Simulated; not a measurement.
# NaI (model cell, started as CsCl type), mode at q = (0, 0.25, -0.5) of 41.4i cm⁻¹, pattern of space group no. 67: energy from the parent against largest atomic shift, fitted and tested on a withheld row

System: NaI (model cell, started as CsCl type), mode at q = (0, 0.25, -0.5) of 41.4i cm⁻¹, pattern of space group no. 67, 4 Na and 4 I in the cell. Cell as run: a = 3.987, b = 7.975, c = 8.916 Å, angles 63.4, 90.0, 90.0°, 8 atoms. From the study “NaI (model cell, started as CsCl type): following an unstable mode”.

Method: DFT PBEsol, scalar-relativistic, plane waves, PAW. Settings shared by all rows: cutoff 420 eV. Each path keeps the symmetry of its pattern, so a lower phase may lie along a pattern not tried. Spin-orbit coupling is left out, which can matter for the heavy elements here. The starting cell was built on a prototype and not taken from a measurement, so the phase need not exist.

The table, with one value held back:

```csv
largest atomic shift (Å),energy from the parent (meV/atom)
0,0.00
0.04,-0.32
0.08,-1.26
0.14,-3.72
0.22,-8.46
0.32,?
0.45,-23.23
0.6,-26.21
```

Q: Choose a law, fit it, and give the withheld energy from the parent (largest atomic shift = 0.32 Å).

**Law.** Measured from the parent, where it is zero, the energy is expanded in even powers of the amplitude, as for a mode whose two signs are alike. In symbols, E = c2 u² + c4 u⁴ + c6 u⁶, with energy from the parent in meV/atom.

**Fit.** Least squares on 6 rows gives c2 = -198.049, c4 = 493.394 and c6 = -404.156.

| largest atomic shift (Å) | computed | fit | computed − fit |
| --- | --- | --- | --- |
| 0.04 | -0.32 | -0.316 | -0.004 |
| 0.08 | -1.26 | -1.247 | -0.013 |
| 0.14 | -3.72 | -3.695 | -0.025 |
| 0.22 | -8.46 | -8.476 | 0.016 |
| 0.45 | -23.23 | -23.229 | -0.001 |
| 0.6 | -26.21 | -26.210 | 0.000 |

The quadratic term is negative, so the parent is unstable along this mode; the fit's minimum lies at u = 0.6 Å, 26.2 meV/atom down.

**Prediction.** At largest atomic shift = 0.32 Å the law predicts -15.541 meV/atom. The computed value is -15.43 meV/atom, 0.111 above the prediction (0.7 % of it). The row lies between fitted rows, so this is an interpolation. The miss is 8.4 times the rms residual of the fit, 0.013.

Measured cost of this study's runs, whether or not they are used above (PBEsol, NaI, cutoff 420 eV), all on 4 threads of Intel Xeon Platinum 8375C at 2.90GHz (Ice Lake), shared host:

| run | atoms | k-mesh | q-mesh | runs | wall time |
| --- | --- | --- | --- | --- | --- |
| SCF | 2 | 6×6×6 | – | 1 | 0.44 s |
| cell relaxation | 2 | 6×6×6 | – | 2 | 0.97 to 2 s each |
| cell relaxation | 2 | 8×8×8 | – | 1 | 2.3 s |
| DFPT phonons and Raman tensors | 2 | 8×8×8 | – | 1 | 33 s |
| DFPT phonons | 2 | 8×8×8 | 4×4×4 | 1 | 93 s |
| SCF | 4 | 6×4×4 | – | 9 | 1.1 to 7.2 s each |
| cell relaxation | 4 | 6×4×4 | – | 1 | 12 s |
| cell relaxation | 4 | 4×4×6 | – | 1 | 2.7 s |
| DFPT phonons and Raman tensors | 4 | 4×4×6 | – | 1 | 1.8 min |
| SCF | 8 | 6×4×4 | – | 8 | 4.2 to 5.8 s each |

[Logs are printed without paths, hosts, clocks, repeated set-up lines and the standing remarks that a program may print on its own settings, such as how far it seeks lower states.]

[Hosts, paths, dates, database ids (printed as entryN), source tags and the programs' standing remarks are cut or masked in the printed files.]
